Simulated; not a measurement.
## The Zr2CO2 MXene monolayer between two gates

Wanted: Fermi level and gate voltage of the Zr2CO2 MXene monolayer as it is charged.

Program: an electronic-structure code. Level of theory: plane-wave DFT, PBE-D3(BJ), built-in PAW. Results are calculated unless marked as measured.

**1. The structure**

The cell holds 5 atoms: 2 O, 2 Zr and 1 C. Cell: a = 3.289 Å, b = 3.289 Å, c = 40.953 Å, α = 90.0°, β = 90.0°, γ = 120.0°. Vacuum lies along c.

**2. Relaxing the slab**

The starting cell is a guess, so the in-plane lattice and the atoms are relaxed first, with the slab cut off from its images along the normal.

File input.yaml:

```yaml
crystal:
  lattice:
    - [3.289, 0.0, 0.0]
    - [-1.6445, 2.848357553, 0.0]
    - [0.0, 0.0, 40.9529467957]
  atoms:
    - { symbol: O, position: [0.3333333333, 0.6666666667, 0.4395288107] }
    - { symbol: Zr, position: [0.6666666667, 0.3333333333, 0.4683111504] }
    - { symbol: C, position: [0.0, 0.0, 0.5] }
    - { symbol: Zr, position: [0.3333333333, 0.6666666667, 0.5316888496] }
    - { symbol: O, position: [0.6666666667, 0.3333333333, 0.5604711893] }
  periodic: [true, true, false]
kpoints:
  mp_grid: { grid: [12, 12, 1] }
hamiltonian:
  xc: pbe
  dispersion: d3bj
scf:
  occupations: { method: fermi_dirac, width: 0.05 }
  convergence: { dr2_threshold: 1.0e-09 }
relax:
  f_tol: 0.004
  max_steps: 90
  cell: {}
output:
  write_potential: true
  write_density: true
  volumetric_format: npy
```

Command:

```sh
$ dft run input.yaml --threads 4 --pin off --max-ram 16384MiB --backend cpu --events-out ev --progress --plain --runs-dir out
```

Numbers of over 12 decimals in the logs are rounded to 6 here.

The program printed:

```text
Warning: relax.cell: scf.convergence.dr2_threshold = 1e-9 eV is looser than the 2.23622978781e-10 eV advised for a relaxation that steers and ends on the stress (1e-10 eV for each atom of the cell: 5, times the square of relax.cell.stress_2d_tol = 0.05 N/m over 15.0 Å (the atoms' height at the walk's start and 5 Å past either face), 3.344e-2 GPa, over a crystal's default 0.05). What an SCF threshold leaves in a stress goes as its square root, and in the free energy as the threshold itself, and one threshold admits the most on a small cell: [figures from the program's tests cut] Set scf.convergence.dr2_threshold to 2.23622978781e-10 eV or tighter. [rest of the remark cut]
Engine: dft, x86_64-unknown-linux-gnu
Pseudopotentials: kind: paw
Pseudopotential: O, paw, valence charge 6, recommended cutoff 420 eV (normal), O.paw
Pseudopotential: Zr, paw, valence charge 12, recommended cutoff 420 eV (normal), Zr.paw
Pseudopotential: C, paw, valence charge 4, recommended cutoff 420 eV (normal), C.paw
Functional definition: PBE
  parameter kappa = 0.804
  parameter beta = 0.066725
  exchange = pbe_x(kappa = kappa, mu = beta*pi^2/3)
  correlation = pbe_c(beta = beta)
Crystal: 5 atoms, lattice volume = 383.657 Å³
Basis set: ecut = 420 eV, 7625 PW (Γ), exchange–correlation on 48×48×576 points (8 copies of the dense FFT grid, shifted against one another)
Bands: 25, of which v1, the nominal top of the filled ones, is band 20 counted from 1 (19 counted from 0)
Symmetry: 12 space group operations
Space group: P-3m1 (ITA 164), of the structure as read, at distance tolerance 7.3e-5 Å
k-points: 19 of 144
Non-local potential: O, projectors of the file, l = 0: 2, l = 1: 2, l = 2: 1
Non-local potential: Zr, projectors of the file, l = 0: 3, l = 1: 2, l = 2: 2, l = 3: 2
Non-local potential: C, projectors of the file, l = 0: 2, l = 1: 2, l = 2: 1
PAW form: soft (Blöchl's): semilocal exchange-correlation on the pseudo side does not see the compensation charge
PAW one-centre angular grid: O, 110 points (default); XC on 64 Gauss nodes
PAW one-centre angular grid: Zr, 590 points (default); XC on 64 Gauss nodes
PAW one-centre angular grid: C, 110 points (default); XC on 64 Gauss nodes
Initial density: superposition of atomic densities (neutral atoms: chi_scale 0, normalization atom), corrected by the library's trained network
Initial wavefunctions: pseudopotential atomic-orbital guess
Functional: x = pbe(κ = 0.804, μ = 0.219515), c = pbe(β = 0.066725)
SCF iter   1: F=—  HF=-9759.728690 eV  |F-HF|=—  |Δ(HF+E_count)|=         —  Δρ=2.13e-3  dr2=2.29e-2  ethr=1.77e-3  ⟨swp⟩=11.1  Hψ=3379  notcnv=0
preconditioner: auto → Resta (q_TF=auto, 1.872 Å⁻¹)  ε∞=2.1  [insulator: Δε(μ)=0.760 eV  Ē_g=8.987 eV  σ=0.050 eV  W_gap=1.00  n_scr=24 (ndim 8)  ℏωp=9.3 eV  f_vac=0.805  D(μ)=0.00/eV (n_scr^D=0)  ε∞_Penn≈2.1  vacuum switching on, ρ_ref=5.9e-3 e/Å³]
SCF iter   2: F=—  HF=-9759.725420 eV  |F-HF|=—  |Δ(HF+E_count)|=   3.27e-3  Δρ=1.48e-3  dr2=9.15e-3  ethr=5.72e-5  ⟨swp⟩=3.2  Hψ=1238  notcnv=0  defer=10
SCF iter   3: F=—  HF=-9759.724697 eV  |F-HF|=—  |Δ(HF+E_count)|=   7.24e-4  Δρ=7.95e-4  dr2=3.37e-3  ethr=2.29e-5  ⟨swp⟩=2.9  Hψ=849  notcnv=0  defer=10
SCF iter   4: F=—  HF=-9759.724776 eV  |F-HF|=—  |Δ(HF+E_count)|=   7.92e-5  Δρ=3.33e-4  dr2=4.67e-4  ethr=8.42e-6  ⟨swp⟩=2.6  Hψ=739  notcnv=0  defer=10
SCF iter   5: F=—  HF=-9759.725110 eV  |F-HF|=—  |Δ(HF+E_count)|=   3.34e-4  Δρ=1.09e-4  dr2=4.44e-5  ethr=1.17e-6  ⟨swp⟩=2.9  Hψ=916  notcnv=0  defer=10
SCF iter   6: F=—  HF=-9759.725308 eV  |F-HF|=—  |Δ(HF+E_count)|=   1.98e-4  Δρ=3.05e-5  dr2=4.30e-6  ethr=1.11e-7  ⟨swp⟩=3.3  Hψ=969  notcnv=0  defer=10
SCF iter   7: F=—  HF=-9759.725319 eV  |F-HF|=—  |Δ(HF+E_count)|=   1.06e-5  Δρ=5.18e-6  dr2=1.22e-7  ethr=1.07e-8  ⟨swp⟩=3.5  Hψ=960  notcnv=0  defer=10
SCF iter   8: F=—  HF=-9759.725314 eV  |F-HF|=—  |Δ(HF+E_count)|=   4.94e-6  Δρ=1.16e-6  dr2=5.88e-9  ethr=3.04e-10  ⟨swp⟩=3.4  Hψ=1075  notcnv=0  defer=10
SCF iter   9: F=-9759.725314 eV  HF=-9759.725314 eV  |F-HF|=2.91e-11  |Δ(HF+E_count)|=  7.66e-10  Δρ=1.51e-7  dr2=7.03e-11  ethr=2.50e-12  ⟨swp⟩=13.7  Hψ=4364  notcnv=0
SCF 1 converged in 9 iterations: F = -9759.725314 eV  dr2 = 7.03e-11
  greatest PAW one-centre occupation: 0.995 electrons in one spin orbital (limit 2), on the Zr atom at site 3 (counted from 0), in its partial waves of l = 0
relax step   1: F+E_penalty+E_count = -9759.72531409 eV  Δ(F+E_penalty+E_count) = +0.000e0 eV  max|allowed force component| = 4.909e0 eV/Å  Δτ_max = 0.0000 Å  P = -4.155 N/m  Ω = 383.657 Å³  fix = [c, alpha, beta]  reactions: c -0.000 N/m  (9 SCF iters, accepted)
Crystal: 5 atoms, lattice volume = 383.815 Å³
Initial density: handed on by an earlier stage of this run
Initial wavefunctions: those handed on with the density
iter 1 solved again at ethr=1.96e-3 eV; its pass at ethr=3.10e-3 eV (dr2=7.84e-1 eV) is discarded
SCF iter   1: F=—  HF=-9760.748927 eV  |F-HF|=—  |Δ(HF+E_count)|=         —  Δρ=1.31e-2  dr2=7.90e-1  ethr=1.96e-3  ⟨swp⟩=1.2  Hψ=4468  notcnv=0
preconditioner: auto → Resta (q_TF=auto, 1.872 Å⁻¹)  ε∞=1.9  [insulator: Δε(μ)=0.692 eV  Ē_g=9.571 eV  σ=0.050 eV  W_gap=1.00  n_scr=24 (ndim 8)  ℏωp=9.3 eV  f_vac=0.800  D(μ)=0.00/eV (n_scr^D=0)  ε∞_Penn≈1.9  vacuum switching on, ρ_ref=6.6e-3 e/Å³]
SCF iter   2: F=—  HF=-9760.513959 eV  |F-HF|=—  |Δ(HF+E_count)|=   2.35e-1  Δρ=4.98e-3  dr2=1.46e-1  ethr=1.96e-3  ⟨swp⟩=3.2  Hψ=933  notcnv=0
SCF iter   3: F=—  HF=-9760.500989 eV  |F-HF|=—  |Δ(HF+E_count)|=   1.30e-2  Δρ=4.55e-3  dr2=9.04e-2  ethr=3.64e-4  ⟨swp⟩=4.6  Hψ=1162  notcnv=0  defer=1
SCF iter   4: F=—  HF=-9760.485664 eV  |F-HF|=—  |Δ(HF+E_count)|=   1.53e-2  Δρ=1.19e-3  dr2=3.96e-3  ethr=2.26e-4  ⟨swp⟩=2.8  Hψ=940  notcnv=0
SCF iter   5: F=—  HF=-9760.486620 eV  |F-HF|=—  |Δ(HF+E_count)|=   9.55e-4  Δρ=7.25e-4  dr2=2.12e-3  ethr=9.90e-6  ⟨swp⟩=3.4  Hψ=1151  notcnv=0
SCF iter   6: F=—  HF=-9760.486337 eV  |F-HF|=—  |Δ(HF+E_count)|=   2.82e-4  Δρ=2.24e-4  dr2=1.15e-4  ethr=5.30e-6  ⟨swp⟩=2.8  Hψ=765  notcnv=0
SCF iter   7: F=—  HF=-9760.486345 eV  |F-HF|=—  |Δ(HF+E_count)|=   7.31e-6  Δρ=1.14e-4  dr2=4.44e-5  ethr=2.87e-7  ⟨swp⟩=3.2  Hψ=1094  notcnv=0
SCF iter   8: F=—  HF=-9760.486373 eV  |F-HF|=—  |Δ(HF+E_count)|=   2.82e-5  Δρ=3.93e-5  dr2=4.36e-6  ethr=1.11e-7  ⟨swp⟩=3.2  Hψ=906  notcnv=0
SCF iter   9: F=—  HF=-9760.486366 eV  |F-HF|=—  |Δ(HF+E_count)|=   6.70e-6  Δρ=1.13e-5  dr2=4.52e-7  ethr=1.09e-8  ⟨swp⟩=2.5  Hψ=923  notcnv=0
SCF iter  10: F=—  HF=-9760.486368 eV  |F-HF|=—  |Δ(HF+E_count)|=   1.58e-6  Δρ=5.65e-7  dr2=1.58e-9  ethr=1.13e-9  ⟨swp⟩=3.3  Hψ=920  notcnv=0
[...]
SCF iter   3: F=—  HF=-9760.606296 eV  |F-HF|=—  |Δ(HF+E_count)|=   8.78e-3  Δρ=2.92e-3  dr2=3.41e-2  ethr=2.14e-4  ⟨swp⟩=3.1  Hψ=1098  notcnv=0  defer=2
SCF iter   4: F=—  HF=-9760.601989 eV  |F-HF|=—  |Δ(HF+E_count)|=   4.31e-3  Δρ=6.34e-4  dr2=8.76e-4  ethr=8.53e-5  ⟨swp⟩=2.6  Hψ=827  notcnv=0  defer=2
SCF iter   5: F=—  HF=-9760.602263 eV  |F-HF|=—  |Δ(HF+E_count)|=   2.74e-4  Δρ=2.88e-4  dr2=4.07e-4  ethr=2.19e-6  ⟨swp⟩=3.4  Hψ=1064  notcnv=0  defer=2
SCF iter   6: F=—  HF=-9760.602188 eV  |F-HF|=—  |Δ(HF+E_count)|=   7.47e-5  Δρ=9.48e-5  dr2=1.83e-5  ethr=1.02e-6  ⟨swp⟩=2.7  Hψ=781  notcnv=0  defer=2
SCF iter   7: F=—  HF=-9760.602215 eV  |F-HF|=—  |Δ(HF+E_count)|=   2.72e-5  Δρ=2.02e-5  dr2=1.45e-6  ethr=4.58e-8  ⟨swp⟩=3.3  Hψ=1039  notcnv=0  defer=2
SCF iter   8: F=—  HF=-9760.602212 eV  |F-HF|=—  |Δ(HF+E_count)|=   3.67e-6  Δρ=3.44e-6  dr2=3.67e-8  ethr=3.62e-9  ⟨swp⟩=3.6  Hψ=1030  notcnv=0  defer=2
SCF iter   9: F=—  HF=-9760.602212 eV  |F-HF|=—  |Δ(HF+E_count)|=   5.54e-8  Δρ=9.28e-7  dr2=1.54e-9  ethr=9.18e-11  ⟨swp⟩=3.5  Hψ=1031  notcnv=0  defer=2
SCF iter  10: F=-9760.602212 eV  HF=-9760.602212 eV  |F-HF|=9.09e-11  |Δ(HF+E_count)|=   1.68e-9  Δρ=1.53e-7  dr2=9.47e-11  ethr=2.50e-12  ⟨swp⟩=12.2  Hψ=3901  notcnv=0
SCF 3 converged in 10 iterations: F = -9760.602212 eV  dr2 = 9.47e-11
relax step   3: F+E_penalty+E_count = -9760.60221158 eV  Δ(F+E_penalty+E_count) = -1.158e-1 eV  max|allowed force component| = 3.846e-1 eV/Å  Δτ_max = 0.1440 Å  P = -4.353 N/m  Ω = 397.671 Å³  energy of the carried Pulay correction = -6.430e-3 eV  fix = [c, alpha, beta]  reactions: c -0.000 N/m  (10 SCF iters, accepted)
[...]
relax step   4: F+E_penalty+E_count = -9760.69357713 eV  Δ(F+E_penalty+E_count) = -9.137e-2 eV  max|allowed force component| = 1.160e-1 eV/Å  Δτ_max = 0.0965 Å  P = +0.174 N/m  Ω = 383.231 Å³  energy of the carried Pulay correction = +1.991e-4 eV  fix = [c, alpha, beta]  reactions: c +0.000 N/m  (9 SCF iters, accepted)
[...]
relax step   5: F+E_penalty+E_count = -9760.69415701 eV  Δ(F+E_penalty+E_count) = -5.799e-4 eV  max|allowed force component| = 2.840e-3 eV/Å  Δτ_max = 0.0069 Å  P = +0.066 N/m  Ω = 383.953 Å³  energy of the carried Pulay correction = -1.379e-4 eV  fix = [c, alpha, beta]  reactions: c +0.000 N/m  (8 SCF iters, accepted)
[...]
relax step   6: F+E_penalty+E_count = -9760.69409083 eV  Δ(F+E_penalty+E_count) = +6.619e-5 eV  max|allowed force component| = 6.682e-4 eV/Å  Δτ_max = 0.0008 Å  P = +0.000 N/m  Ω = 384.116 Å³  energy of the carried Pulay correction = -2.140e-4 eV  fix = [c, alpha, beta]  reactions: c +0.000 N/m  (6 SCF iters, accepted)
Initial wavefunctions: pseudopotential atomic-orbital guess (no wavefunctions were taken with the density)
iter 1 solved again at ethr=3.33e-8 eV; its pass at ethr=3.10e-3 eV (dr2=1.33e-5 eV) is discarded
SCF iter   1: F=—  HF=-9760.694149 eV  |F-HF|=—  |Δ(HF+E_count)|=         —  Δρ=1.02e-5  dr2=1.46e-8  ethr=3.33e-8  ⟨swp⟩=7.7  Hψ=5959  notcnv=0
preconditioner: auto → Resta (q_TF=auto, 1.871 Å⁻¹)  ε∞=1.9  [insulator: Δε(μ)=0.950 eV  Ē_g=9.550 eV  σ=0.050 eV  W_gap=1.00  n_scr=24 (ndim 8)  ℏωp=9.3 eV  f_vac=0.810  D(μ)=0.00/eV (n_scr^D=0)  ε∞_Penn≈1.9  vacuum switching on, ρ_ref=6.6e-3 e/Å³]
SCF iter   2: F=—  HF=-9760.694260 eV  |F-HF|=—  |Δ(HF+E_count)|=   1.11e-4  Δρ=5.06e-6  dr2=4.06e-9  ethr=3.65e-11  ⟨swp⟩=4.7  Hψ=1483  notcnv=0
SCF iter   3: F=—  HF=-9760.694317 eV  |F-HF|=—  |Δ(HF+E_count)|=   5.67e-5  Δρ=1.28e-6  dr2=3.33e-9  ethr=1.01e-11  ⟨swp⟩=4.2  Hψ=1033  notcnv=0
SCF iter   4: F=-9760.694323 eV  HF=-9760.694322 eV  |F-HF|=3.08e-7  |Δ(HF+E_count)|=   5.73e-6  Δρ=2.41e-7  dr2=1.75e-10  ethr=2.50e-12  ⟨swp⟩=15.7  Hψ=4679  notcnv=0
SCF 7 converged in 4 iterations: F = -9760.694323 eV  dr2 = 1.75e-10
relax step   7: F+E_penalty+E_count = -9760.69432276 eV  Δ(F+E_penalty+E_count) = -2.319e-4 eV  max|allowed force component| = 7.058e-4 eV/Å  Δτ_max = 0.0000 Å  P = +0.012 N/m  Ω = 384.116 Å³  fix = [c, alpha, beta]  reactions: c +0.000 N/m  stress off target by 1.20e-2 N/m on what of the cell is left free  SCF on the basis re-selected at this cell (its energy is not comparable with the rows above)  (4 SCF iters)
basis re-selected at this cell: Δ(F+E_penalty+E_count) = -2.319e-4 eV, ΔP = +0.012 N/m vs the last step (what re-selecting the basis moved, of the pressure what is left beyond the Pulay correction that the steps carried, after the strain that the cell walked since its last selection, with what the two solves' SCF thresholds leave and, on support functions, any second-order correction that the steps lacked; it is no m [...]
WARN: The output density's exchange-correlation potential varies sharply where the density is thin. Do not read a vacuum level from v_tot or v_xc, or from such a field of the output density. On a cell that repeats whose density bears no net charge and no dipole along the vacuum's axis use v_es (v_loc + v_h of the components); under efield.dipole_correction with no amplitude use v_es + v_field, which holds any externa [...]
SCF converged after 4 iterations
Free energy (F): -9760.694323 eV
Harris-Foulkes:  -9760.694322 eV  (|F-HF|=3.08e-7)
Internal energy: -9760.694319 eV  (E = F + TS)
E sigma→0 (E₀):  -9760.694321 eV
Entropy (-TS):   -0.000004 eV (-0.001 meV/atom)
Fermi energy:    -4.929077 eV
--- Per-component energies (eV) ---
  E_band       = -884.289542
  E_kinetic    = 1108.997876
  E_local      = -129180.288754  (includes V_loc(G=0)·N_el)
  E_nonlocal   = 275.555925
  E_hartree    = 63890.440760
  E_xc         = -522.611369
  E_vxc        = -634.398187  (∫ρ·V_xc dr)
  E_paw        = -6320.558619  (= ΣΔE_a)
  E_vpaw       = -235.043778  (= ΣTr[D̂ρ^β])
  E_aug_tail   = 0.004967  (compensation charges beyond the density's cutoff)
  E_ewald      = 60988.817694
  E_disp       = -1.052798  (pairwise vdW)
  E_smearing   = -0.000004  (= −TS)
  E_closure    = 0.000000  (closes the sum)
  Σ components = -9760.694323   (vs F -9760.694323, Δ=0.00e0)
--- Forces (eV/Å), atoms counted from 1 ---
  atom   1  O      0.00000000    -0.00000000    -0.00007094
  atom   2  Zr     0.00000000    -0.00000000    -0.00070583
  atom   3  C      0.00000000     0.00000000     0.00000000
  atom   4  Zr    -0.00000000     0.00000000     0.00070583
  atom   5  O      0.00000000     0.00000000     0.00007094
  max |Σ_I F_I| component: 9.25e-18 eV/Å
--- 2D stress c σ (N/m, compression-positive) ---
        0.012024       0.000000       0.000000
        0.000000       0.012024       0.000000
        0.000000       0.000000       0.000000
  P = ½ c Tr σ = 0.0120 N/m
--- Band table (eV; the first three rows and the last of 19) ---
  k-point 0: bands = [... 16 lower, -9.5417, -6.5698, -5.3792, -5.3792, -3.5129, -3.5129, -3.0907, -2.0911, ... 1 higher]
  k-point 1: bands = [... 16 lower, -9.4290, -6.4448, -5.9210, -5.6368, -3.5233, -3.1921, -2.9866, -2.0514, ... 1 higher]
  k-point 2: bands = [... 16 lower, -9.1912, -6.9147, -6.2855, -6.0677, -3.8435, -2.6631, -2.5442, -1.7993, ... 1 higher]
  k-point 18: bands = [... 16 lower, -9.0088, -7.6591, -7.6332, -7.6332, -3.2063, -2.2778, -2.2778, -1.4564, ... 1 higher]
  the weakly bound empty levels are not read free of the cell's end (no_gap_told)
--- Relaxed structure (6 steps of the walk, 6 accepted, 1 SCFs on fresh bases) ---
  F+E_penalty+E_count = -9760.69432276 eV   max|allowed force component| = 7.058e-4 eV/Å   (the final SCF, on the basis selected at the relaxed cell)
  cell:  # Å, volume = 384.1155 Å³
    - [3.290963, 0.0, 0]
    - [-1.645482, 2.850058, 0]
    - [0, 0, 40.9529467957]
  atoms:
    - { symbol: O, position: [0.333333, 0.666667, 0.443375] }
    - { symbol: Zr, position: [0.666667, 0.333333, 0.465950] }
    - { symbol: C, position: [0, 0, 0.5] }
    - { symbol: Zr, position: [0.333333, 0.666667, 0.534050] }
    - { symbol: O, position: [0.666667, 0.333333, 0.556625] }
```

It took 14 s on 4 threads of AMD EPYC 9R14 (Zen 4), shared host; peak memory 0.88 GiB; 53 s of CPU time.

The steps of the relaxation:

| step | energy less that of the first step (eV) | largest force component (eV/Å) | volume (Å³) |
| --- | --- | --- | --- |
| 1 | 0.0000 | 4.9089 | 383.66 |
| 2 | -0.7611 | 2.2770 | 383.81 |
| 3 | -0.8769 | 0.3846 | 397.67 |
| 4 | -0.9683 | 0.1160 | 383.23 |
| 5 | -0.9688 | 0.0028 | 383.95 |
| 6 | -0.9688 | 0.0007 | 384.12 |
| 7* | -0.9690 | 0.0007 | 384.12 |

Relaxation steps marked * repeat the geometry before them on a plane-wave basis chosen anew for their cell, so energy and pressure can jump there.

The run keeps the 12 symmetry operations that it works with, so distortions that break them were not tested.

```csv
cell as run,before,after,change
a (Å),3.289,3.291,+0.1 %
b (Å),3.289,3.291,+0.1 %
```

The atoms that moved most (Å, along periodic axes as changes of fractional coordinates times the final cell, across vacuum about the mean position):

```csv
atom,dx,dy,dz,length
O1,0.000,0.000,0.157,0.157
O5,0.000,0.000,-0.157,0.157
Zr4,0.000,0.000,0.097,0.097
Zr2,0.000,0.000,-0.097,0.097
```

Final coordinates:

```xyz
5
Lattice="3.2910 0.0000 0.0000 -1.6455 2.8501 0.0000 0.0000 0.0000 40.9529" Properties=species:S:1:pos:R:3
O     0.0000    1.9000   18.1575
Zr    1.6455    0.9500   19.0820
C     0.0000    0.0000   20.4765
Zr    0.0000    1.9000   21.8709
O     1.6455    0.9500   22.7955
```

The lattice constant a goes from 3.289 to 3.291 Å.

(Part 1 of 4 ends here.)

[Logs are printed without paths, hosts, clocks, repeated set-up lines and the standing remarks that a program may print on its own settings, such as how far it seeks lower states.]

[Hosts, paths, dates, database ids (printed as entryN), source tags and the programs' standing remarks are cut or masked in the printed files.]

[Maps of the electrostatic potential energy from the program leave out the sawtooth potential of an applied field or a dipole correction, so their vacuum need not be flat; planar profiles and work functions include it.]
